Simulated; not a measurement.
## Al2Se3 (alpha (ferroelectric) quintuple layer): band gap by G0W0 on PBE

Aim: the quasiparticle gap of Al2Se3 (alpha (ferroelectric) quintuple layer), starting from PBE.

Method: PBE, then G0W0 on it, plane waves, PAW.

**1. The starting structure**

The cell holds 5 atoms: 3 Se and 2 Al. Its edges and angles: a = 3.790 Å, b = 3.790 Å, c = 40.800 Å, α = 90.0°, β = 90.0°, γ = 120.0°. Vacuum lies along c.

The start is a generated structure, not a measured one. The Coulomb interaction is cut off across the vacuum.

**2. Relaxing the structure**

A relaxation at this level of theory: leftover forces would pass straight into the levels.

This step: DFT, PBE, plane waves, PAW; PAW set soft_1.

The input, input.yaml:

```yaml
crystal:
  lattice:
    - [3.79, 0.0, 0.0]
    - [-1.895, 3.2822362803, 0.0]
    - [0.0, 0.0, 40.8]
  atoms:
    - { symbol: Se, position: [0.0, 0.0, 0.5833333333] }
    - { symbol: Al, position: [0.3333333333, 0.6666666667, 0.5526960784] }
    - { symbol: Se, position: [0.3333333333, 0.6666666667, 0.4901960784] }
    - { symbol: Al, position: [0.6666666667, 0.3333333333, 0.4485294118] }
    - { symbol: Se, position: [0.0, 0.0, 0.4166666667] }
  periodic: [true, true, false]
kpoints:
  mp_grid: { grid: [6, 6, 1] }
hamiltonian:
  xc: pbe
  pseudopotentials: { kind: paw, paw: { folder: soft_1 } }
scf:
  occupations: { method: fermi_dirac, width: 0.02 }
relax:
  f_tol: 0.01
  max_steps: 100
  cell: {}
```

The run is started by

```bash
> dft run input.yaml --threads 4 --pin off --max-ram 17510MiB --backend cpu --events-out ev --progress --plain --runs-dir out
```

Numbers of over 12 decimals in the logs are rounded to 6 here.

Log:

```text
Engine: dft, aarch64-unknown-linux-gnu
Pseudopotentials: kind: paw
Pseudopotential: Se, paw, valence charge 16, recommended cutoff 420 eV (normal), soft_1/Se.paw
Pseudopotential: Al, paw, valence charge 3, recommended cutoff 420 eV (normal), soft_1/Al.paw
Functional definition: PBE
  parameter kappa = 0.804
  parameter beta = 0.066725
  exchange = pbe_x(kappa = kappa, mu = beta*pi^2/3)
  correlation = pbe_c(beta = beta)
Crystal: 5 atoms, lattice volume = 507.539 Å³
Basis set: ecut = 420 eV, 9941 PW (Γ), exchange–correlation on 54×54×576 points (8 copies of the dense FFT grid, shifted against one another)
Bands: 33, of which v1, the nominal top of the filled ones, is band 27 counted from 1 (26 counted from 0)
Symmetry: 6 space group operations
Space group: P3m1 (ITA 156), of the structure as read, at distance tolerance 8.0e-5 Å
k-points: 7 of 36 (time reversal used)
Non-local potential: Se, projectors of the file, l = 0: 2, l = 1: 2, l = 2: 3, l = 3: 1
Non-local potential: Al, projectors of the file, l = 0: 2, l = 1: 2, l = 2: 1
PAW form: soft (Blöchl's): semilocal exchange-correlation on the pseudo side does not see the compensation charge
PAW one-centre angular grid: Se, 590 points (default); XC on 64 Gauss nodes
PAW one-centre angular grid: Al, 110 points (default); XC on 64 Gauss nodes
Initial density: superposition of atomic densities (neutral atoms: chi_scale 0, normalization atom)
Initial wavefunctions: pseudopotential atomic-orbital guess
Functional: x = pbe(κ = 0.804, μ = 0.219515), c = pbe(β = 0.066725)
SCF iter   1: F=—  HF=-17486.715929 eV  |F-HF|=—  |Δ(HF+E_count)|=         —  Δρ=1.58e-2  dr2=3.43e0  ethr=3.10e-3  ⟨swp⟩=14.0  Hψ=1403  notcnv=0
preconditioner: auto → Resta (q_TF=auto, 1.878 Å⁻¹)  ε∞=1.7  [insulator: Δε(μ)=2.134 eV  Ē_g=9.560 eV  σ=0.020 eV  W_gap=1.00  n_scr=24 (ndim 8)  ℏωp=8.1 eV  f_vac=0.735  D(μ)=0.00/eV (n_scr^D=0)  ε∞_Penn≈1.7  vacuum switching on, ρ_ref=6.6e-3 e/Å³]
SCF iter   2: F=—  HF=-17487.109434 eV  |F-HF|=—  |Δ(HF+E_count)|=   3.94e-1  Δρ=1.45e-2  dr2=4.01e1  ethr=3.10e-3  ⟨swp⟩=4.7  Hψ=453  notcnv=0  defer=9  recentre
preconditioner: auto → LDOS  [insulator: Δε(μ)=0.359 eV  Ē_g=7.568 eV  σ=0.020 eV  W_gap=0.73  n_scr=24 (ndim 8)  ℏωp=7.7 eV  f_vac=0.738  D(μ)=4.28/eV (n_scr^D=16)  ε∞_Penn≈2.0  β→1.0]
SCF iter   3: F=—  HF=-17486.426595 eV  |F-HF|=—  |Δ(HF+E_count)|=   6.83e-1  Δρ=1.20e-2  dr2=2.14e0  ethr=3.10e-3  ⟨swp⟩=4.9  Hψ=470  notcnv=0  defer=7
SCF iter   4: F=—  HF=-17486.152451 eV  |F-HF|=—  |Δ(HF+E_count)|=   2.74e-1  Δρ=7.50e-3  dr2=6.66e-1  ethr=3.10e-3  ⟨swp⟩=2.3  Hψ=346  notcnv=0  defer=12
SCF iter   5: F=—  HF=-17486.040487 eV  |F-HF|=—  |Δ(HF+E_count)|=   1.12e-1  Δρ=1.56e-3  dr2=9.60e-2  ethr=1.23e-3  ⟨swp⟩=3.4  Hψ=426  notcnv=0  defer=13
SCF iter   6: F=—  HF=-17486.031906 eV  |F-HF|=—  |Δ(HF+E_count)|=   8.58e-3  Δρ=7.50e-4  dr2=4.98e-2  ethr=1.78e-4  ⟨swp⟩=4.1  Hψ=423  notcnv=0  defer=13
SCF iter   7: F=—  HF=-17486.028470 eV  |F-HF|=—  |Δ(HF+E_count)|=   3.44e-3  Δρ=3.63e-4  dr2=1.18e-2  ethr=9.21e-5  ⟨swp⟩=3.4  Hψ=332  notcnv=0  defer=12
SCF iter   8: F=—  HF=-17486.027721 eV  |F-HF|=—  |Δ(HF+E_count)|=   7.49e-4  Δρ=1.96e-4  dr2=4.29e-3  ethr=2.18e-5  ⟨swp⟩=2.1  Hψ=311  notcnv=0  defer=12
SCF iter   9: F=—  HF=-17486.027329 eV  |F-HF|=—  |Δ(HF+E_count)|=   3.92e-4  Δρ=8.19e-5  dr2=4.84e-4  ethr=7.94e-6  ⟨swp⟩=2.9  Hψ=325  notcnv=0  defer=12
SCF iter  10: F=—  HF=-17486.027293 eV  |F-HF|=—  |Δ(HF+E_count)|=   3.56e-5  Δρ=2.98e-5  dr2=2.43e-5  ethr=8.97e-7  ⟨swp⟩=2.3  Hψ=321  notcnv=0  defer=12
SCF iter  11: F=—  HF=-17486.027366 eV  |F-HF|=—  |Δ(HF+E_count)|=   7.24e-5  Δρ=8.87e-6  dr2=4.04e-7  ethr=4.51e-8  ⟨swp⟩=2.7  Hψ=317  notcnv=0  defer=12
SCF iter  12: F=—  HF=-17486.027366 eV  |F-HF|=—  |Δ(HF+E_count)|=   5.79e-7  Δρ=2.81e-6  dr2=2.62e-7  ethr=1.85e-10  ⟨swp⟩=7.0  Hψ=974  notcnv=0
SCF iter  13: F=-17486.027366 eV  HF=-17486.027366 eV  |F-HF|=5.71e-8  |Δ(HF+E_count)|=   1.21e-7  Δρ=1.33e-6  dr2=6.96e-8  ethr=1.85e-10  ⟨swp⟩=3.9  Hψ=819  notcnv=0
SCF 1 converged in 13 iterations: F = -17486.027366 eV  dr2 = 6.96e-8
  greatest PAW one-centre occupation: 1.000 electrons in one spin orbital (limit 2), on the Se atom at site 2 (counted from 0), in its partial waves of l = 2
relax step   1: F+E_penalty+E_count = -17486.02736630 eV  Δ(F+E_penalty+E_count) = +0.000e0 eV  max|allowed force component| = 8.961e-1 eV/Å  Δτ_max = 0.0000 Å  P = -1.621 N/m  Ω = 507.539 Å³  fix = [c, alpha, beta]  reactions: c +0.000 N/m  (13 SCF iters, dr2 threshold 1.00e-7 eV, accepted)
[...]
relax step   2: F+E_penalty+E_count = -17486.33758869 eV  Δ(F+E_penalty+E_count) = -3.102e-1 eV  max|allowed force component| = 3.624e-1 eV/Å  Δτ_max = 0.1948 Å  P = -0.522 N/m  Ω = 506.866 Å³  energy of the carried Pulay correction = +1.272e-5 eV  fix = [c, alpha, beta]  reactions: c -0.000 N/m  (8 SCF iters, dr2 threshold 5.00e-7 eV, accepted)
[...]
relax step   3: F+E_penalty+E_count = -17486.36497019 eV  Δ(F+E_penalty+E_count) = -2.738e-2 eV  max|allowed force component| = 4.780e-1 eV/Å  Δτ_max = 0.1219 Å  P = +0.195 N/m  Ω = 506.029 Å³  energy of the carried Pulay correction = +2.860e-5 eV  fix = [c, alpha, beta]  reactions: c +0.000 N/m  (8 SCF iters, dr2 threshold 5.00e-7 eV, accepted)
[...]
relax step   4: F+E_penalty+E_count = -17486.36784440 eV  Δ(F+E_penalty+E_count) = -2.874e-3 eV  max|allowed force component| = 2.856e-1 eV/Å  Δτ_max = 0.0311 Å  P = -0.314 N/m  Ω = 511.411 Å³  energy of the carried Pulay correction = -7.294e-5 eV  fix = [c, alpha, beta]  reactions: c -0.000 N/m  (7 SCF iters, dr2 threshold 5.00e-7 eV, accepted)
[...]
relax step   5: F+E_penalty+E_count = -17486.37538565 eV  Δ(F+E_penalty+E_count) = -7.541e-3 eV  max|allowed force component| = 1.912e-2 eV/Å  Δτ_max = 0.0242 Å  P = -0.051 N/m  Ω = 507.883 Å³  energy of the carried Pulay correction = -6.502e-6 eV  fix = [c, alpha, beta]  reactions: c -0.000 N/m  (7 SCF iters, dr2 threshold 5.00e-7 eV, accepted)
[...]
relax step   6: F+E_penalty+E_count = -17486.37543387 eV  Δ(F+E_penalty+E_count) = -4.821e-5 eV  max|allowed force component| = 4.182e-3 eV/Å  Δτ_max = 0.0015 Å  P = -0.007 N/m  Ω = 507.459 Å³  energy of the carried Pulay correction = +1.503e-6 eV  fix = [c, alpha, beta]  reactions: c -0.000 N/m  (6 SCF iters, dr2 threshold 2.28e-8 eV, accepted)
[...]
relax step   7: F+E_penalty+E_count = -17486.37543330 eV  Δ(F+E_penalty+E_count) = +5.700e-7 eV  max|allowed force component| = 4.169e-3 eV/Å  Δτ_max = 0.0000 Å  P = -0.006 N/m  Ω = 507.459 Å³  fix = [c, alpha, beta]  reactions: c -0.000 N/m  stress off target by 6.45e-3 N/m on what of the cell is left free  SCF on the basis re-selected at this cell (its energy is not comparable with the rows above)  (8 SCF iters)
basis re-selected at this cell: Δ(F+E_penalty+E_count) = +5.700e-7 eV, ΔP = +0.001 N/m vs the last step (what re-selecting the basis moved, of the pressure what is left beyond the Pulay correction that the steps carried, after the strain that the cell walked since its last selection, with what the two solves' SCF thresholds leave and, on support functions, any second-order correction that the steps lacked; it is no m [...]
SCF converged after 8 iterations
Free energy (F): -17486.375433 eV
Harris-Foulkes:  -17486.375433 eV  (|F-HF|=1.56e-10)
Internal energy: -17486.375433 eV  (E = F + TS)
E sigma→0 (E₀):  -17486.375433 eV
Fermi energy:    -4.769758 eV
--- Per-component energies (eV) ---
  E_band       = -1836.331966
  E_kinetic    = 378.812241
  E_local      = -162956.047369  (includes V_loc(G=0)·N_el)
  E_nonlocal   = -1044.906595
  E_hartree    = 81343.490755
  E_xc         = -331.379729
  E_vxc        = -330.389812  (∫ρ·V_xc dr)
  E_paw        = -7328.415548  (= ΣΔE_a)
  E_vpaw       = -570.781229  (= ΣTr[D̂ρ^β])
  E_aug_tail   = -0.001100  (compensation charges beyond the density's cutoff)
  E_ewald      = 72452.071911
  E_smearing   = -0.000000  (= −TS)
  E_closure    = 0.000000  (closes the sum)
  Σ components = -17486.375433   (vs F -17486.375433, Δ=0.00e0)
--- Forces (eV/Å), atoms counted from 1 ---
  atom   1  Se     0.00000000     0.00000000    -0.00167702
  atom   2  Al    -0.00000000    -0.00000000     0.00416857
  atom   3  Se     0.00000000     0.00000000    -0.00029523
  atom   4  Al     0.00000000     0.00000000     0.00043279
  atom   5  Se    -0.00000000    -0.00000000    -0.00263032
  max |Σ_I F_I| component: 1.22e-6 eV/Å
--- 2D stress c σ (N/m, compression-positive) ---
       -0.006446       0.000000       0.000000
        0.000000      -0.006446       0.000000
        0.000000       0.000000      -0.000000
  P = ½ c Tr σ = -0.0064 N/m
--- Relaxed structure (6 steps of the walk, 6 accepted, 1 SCFs on fresh bases) ---
  F+E_penalty+E_count = -17486.37543330 eV   max|allowed force component| = 4.169e-3 eV/Å   (the final SCF, on the basis selected at the relaxed cell)
  cell:  # Å, volume = 507.4593 Å³
    - [3.789703, 0.0, 0]
    - [-1.894852, 3.281979, 0]
    - [0, 0, 40.8]
  atoms:
    - { symbol: Se, position: [-1.4802973661453342e-17, -3.3306690739077814e-17, 0.576187] }
    - { symbol: Al, position: [0.333333, 0.666667, 0.548455] }
    - { symbol: Se, position: [0.333333, 0.666667, 0.491404] }
    - { symbol: Al, position: [0.666667, 0.333333, 0.452640] }
    - { symbol: Se, position: [-1.4802973661453342e-17, -3.3306690739077814e-17, 0.422735] }
```

Elapsed: 21 s, on 4 threads of Arm Neoverse V1, shared host; peak memory 0.76 GiB.

Step by step:

```
step  energy less that of the first step (eV)  largest force component (eV/Å)  volume (Å³)
   1                                   0.0000                          0.8961       507.54
   2                                  -0.3102                          0.3624       506.87
   3                                  -0.3376                          0.4780       506.03
   4                                  -0.3405                          0.2856       511.41
   5                                  -0.3480                          0.0191       507.88
   6                                  -0.3481                          0.0042       507.46
  7*                                  -0.3481                          0.0042       507.46
```

Relaxation steps marked * repeat the geometry before them on a plane-wave basis chosen anew for their cell, so energy and pressure can jump there.

Forces are held to the 6 operations that the run works with; a distortion that breaks them can't arise in this run.

```
cell as run  before  after  change
      a (Å)   3.790  3.790  -0.0 %
      b (Å)   3.790  3.790  -0.0 %
```

The atoms that moved most (Å, along periodic axes as changes of fractional coordinates times the final cell, across vacuum about the mean position):

```
atom     dx     dy      dz  length
 Se1  0.000  0.000  -0.292   0.292
 Se5  0.000  0.000   0.248   0.248
 Al2  0.000  0.000  -0.173   0.173
 Al4  0.000  0.000   0.168   0.168
 Se3  0.000  0.000   0.049   0.049
```

The relaxed structure:

```xyz
5
Lattice="3.7897 0.0000 0.0000 -1.8949 3.2820 0.0000 0.0000 0.0000 40.8000" Properties=species:S:1:pos:R:3
Se    0.0000    0.0000   23.5084
Al    0.0000    2.1880   22.3770
Se    0.0000    2.1880   20.0493
Al    1.8949    1.0940   18.4677
Se    0.0000    0.0000   17.2476
```

**3. The PBE band structure**

Levels along a band path, at the cheap level, show where the edges lie and whether the meshes to come will hold them.

The cell differs from the one that the last finished run ended in (c 40.800 → 35.700 Å).

The input, input.yaml:

```yaml
crystal:
  lattice:
    - [3.7897032775, 0.0, 0.0]
    - [-1.8948516388, 3.2819793111, 0.0]
    - [0.0, 0.0, 35.7]
  atoms:
    - { symbol: Se, position: [0.0, 0.0, 0.587686756] }
    - { symbol: Al, position: [0.3333333333, 0.6666666667, 0.5559933346] }
    - { symbol: Se, position: [0.3333333333, 0.6666666667, 0.490792555] }
    - { symbol: Al, position: [0.6666666667, 0.3333333333, 0.4464901811] }
    - { symbol: Se, position: [0.0, 0.0, 0.412313244] }
  periodic: [true, true, false]
kpoints:
  mp_grid: { grid: [6, 6, 1] }
  band_path:
    path:
      - [0, 0, 0]
      - [0.5, 0, 0]
      - [0.3333333333333, 0.3333333333333, 0]
      - [0, 0, 0]
    npoints: 10
hamiltonian:
  xc: pbe
  pseudopotentials: { kind: paw, paw: { folder: soft_1 } }
scf:
  occupations: { method: fermi_dirac, width: 0.02 }
  n_extra_bands: 5
output:
  eigenvalues: true
  forces: true
  stress: true
  write_density: true
  write_potential: true
  elf: true
  volumetric_format: npy
```

Log:

```text
[...]
Crystal: 5 atoms, lattice volume = 444.027 Å³
Basis set: ecut = 420 eV, 8687 PW (Γ), exchange–correlation on 54×54×480 points (8 copies of the dense FFT grid, shifted against one another)
Bands: 32, of which v1, the nominal top of the filled ones, is band 27 counted from 1 (26 counted from 0)
Symmetry: 6 space group operations
[...]
k-points: 7 of 36 (time reversal used)
[...]
SCF iter   1: F=—  HF=-17486.974480 eV  |F-HF|=—  |Δ(HF+E_count)|=         —  Δρ=1.73e-2  dr2=2.73e0  ethr=3.10e-3  ⟨swp⟩=13.0  Hψ=1346  notcnv=0
[...]
SCF iter  10: F=-17486.375432 eV  HF=-17486.375432 eV  |F-HF|=1.30e-8  |Δ(HF+E_count)|=   2.12e-7  Δρ=2.63e-6  dr2=5.74e-8  ethr=1.85e-10  ⟨swp⟩=23.1  Hψ=2389  notcnv=0
SCF 1 converged in 10 iterations: F = -17486.375432 eV  dr2 = 5.74e-8
[...]
NSCF: frozen V_eff on 31 k-points
WARN: The input density's exchange-correlation potential varies sharply where the density is thin. Do not read a vacuum level from v_tot or v_xc, or from such a field of the output density. On a cell that repeats whose density bears no net charge and no dipole along the vacuum's axis use v_es (v_loc + v_h of the components); under efield.dipole_correction with no amplitude use v_es + v_field, which holds any external [...]
SCF converged after 10 iterations
Free energy (F): -17486.375432 eV
[...]
Internal energy: -17486.375432 eV  (E = F + TS)
E sigma→0 (E₀):  -17486.375432 eV
Fermi energy:    -4.769665 eV
[...]
--- Forces (eV/Å), atoms counted from 1 ---
  atom   1  Se     0.00000000     0.00000000    -0.00173321
  atom   2  Al    -0.00000000     0.00000000     0.00425402
  atom   3  Se    -0.00000000     0.00000000    -0.00036882
  atom   4  Al     0.00000000     0.00000000     0.00053826
  atom   5  Se     0.00000000    -0.00000000    -0.00270355
  max |Σ_I F_I| component: 1.33e-5 eV/Å
--- 2D stress c σ (N/m, compression-positive) ---
       -0.006292      -0.000000      -0.000000
        0.000000      -0.006292       0.000000
        0.000000       0.000000       0.000000
  P = ½ c Tr σ = -0.0063 N/m
--- Band table (eV; the first three rows and the last of 7) ---
  k-point 0: bands = [... 23 lower, -6.0448, -6.0448, -5.6887, -5.6887, -3.8823, -2.5872 (-2.5871°), -1.6458 (-1.6459°), -1.2850, ... 1 higher]
  k-point 1: bands = [... 23 lower, -6.7949, -6.6183, -6.3266, -5.6276, -2.9629, -2.1682 (-2.1682°), -1.6866 (-1.6866°), -0.8597, ... 1 higher]
  k-point 2: bands = [... 23 lower, -7.6650, -7.2767, -6.3984, -5.8708, -3.5986, -2.9513, -2.2713, -0.8844, ... 1 higher]
  k-point 6: bands = [... 23 lower, -8.2791, -8.1307, -7.5078, -5.9437, -3.3623, -2.3642, -0.8650, -0.7360, ... 1 higher]
  ° read free of the cell's end (the report's vacuum.weakly_bound_levels)
```

Wall time 8.6 s (4 threads); peak memory 0.8 GiB; 33 s of CPU time.

This step gave:

| Quantity | Value |
| --- | --- |
| filled bands | 27 |
| gap | 1.690 eV |
| valence top at | k = (0.100, 0.000, 0.000) |
| conduction bottom at | M |
| least direct gap | 1.806 eV |
| cell height | 35.7 Å |
| thickness between outer atoms | 6.261 Å |
| ionisation potential (top face) | 4.751 eV |
| electron affinity (top face) | 3.061 eV |

The gap is indirect, with the least direct gap 0.12 eV higher.

Electronic bands along the path, in eV, zero at the top of the highest nominally filled band:

```
  point  band 24  band 25  band 26  band 27  band 28  band 29  band 30  band 31
      Γ    -0.43    -0.43    -0.07    -0.07     1.73     3.03     3.97     4.33
halfway    -1.73    -1.37    -0.76    -0.12     2.41     3.13     3.75     4.78
      M    -2.33    -1.91    -0.78    -0.40     1.69     2.18     2.78     4.54
halfway    -2.53    -2.33    -1.35    -0.42     2.31     2.95     3.69     4.66
      K    -2.66    -2.52    -1.89    -0.33     2.25     3.25     4.75     4.88
halfway    -2.54    -1.16    -0.87    -0.55     3.13     3.44     4.15     4.20
      Γ    -0.43    -0.43    -0.07    -0.07     1.73     3.03     3.97     4.33
```

Valence density in the ca plane at fractional y = 0.667, with atoms of Al and Se within 0.2 Å of it. It is the smooth field of the valence electrons, not physical close to the nuclei.

Ten steps, logarithmic in the rise over the least value, from '0' (0 e/Å³) to '9' (39 e/Å³), each cell a mean:
```
00000000000000000000111100000000000011110000
00000000000000000001111100000000000011110000
00000000000000000000111100000000000011110000
00000000000000000000000000111110000011000000
00000000000000000000000000123321100000000000
00000000000000000000000001248732100000000000
00000000000000000000000001269842100000000000
00000000000000000000000001247631100000000000
00000000000000000000000000122211000011000000
00000000000000000000011000011100000011100000
```
Columns run along c (16.0 Å, from fractional 0.21 to 0.65 of the cell), rows up along a (3.8 Å). Atoms in or near the plane, at fractional coordinates: Al at (0.56, 0.33), Se at (0.49, 0.33).

Electrostatic potential energy in the ca plane at fractional y = 0.667, with atoms of Al and Se within 0.2 Å of it. With pseudopotentials it is smooth inside the atoms' cores, unlike the true potential.

Values in eV, 6 rows by 16 columns, each cell a mean:
```
  1   1   1   1   1   1  -1  -7  -8  -6  -2  -2  -4  -8  -6  -1
  1   1   1   1   1   1  -1  -6  -7  -6  -3  -2  -5  -7  -5  -1
  1   1   1   1   1   1   0  -2  -3  -7 -16  -8 -16 -12  -3  -1
  1   1   1   1   1   1   0  -1  -2 -13  -6 -17 -11 -15  -4  -1
  1   1   1   1   1   1   0  -1  -2 -12 -13 -15 -15 -16  -4  -1
  1   1   1   1   1   1   0  -3  -4  -6 -11  -5 -11  -9  -4  -1
```
Columns run along c (16.0 Å, from fractional 0.21 to 0.65 of the cell; values clipped at the 3rd and 97th percentile), rows up along a (3.8 Å). Atoms in or near the plane, at fractional coordinates: Al at (0.56, 0.33), Se at (0.49, 0.33).

(Continued in part 2 of 2.)

[Paths, hosts, dates, memory and timing lines, banners, echoed tables and standing remarks are left out of the program output.]

[Logs are printed without paths, hosts, clocks, repeated set-up lines and the standing remarks that a program may print on its own settings, such as how far it seeks lower states.]

[Runs of the session that timed out or met a known fault of the program may be left out.]

[Cells called generated may have been cut or substituted from an entry of the Crystallography Open Database or the Materials Project.]

[Hosts, paths, dates, database ids (printed as entryN), source tags and the programs' standing remarks are cut or masked in the printed files.]
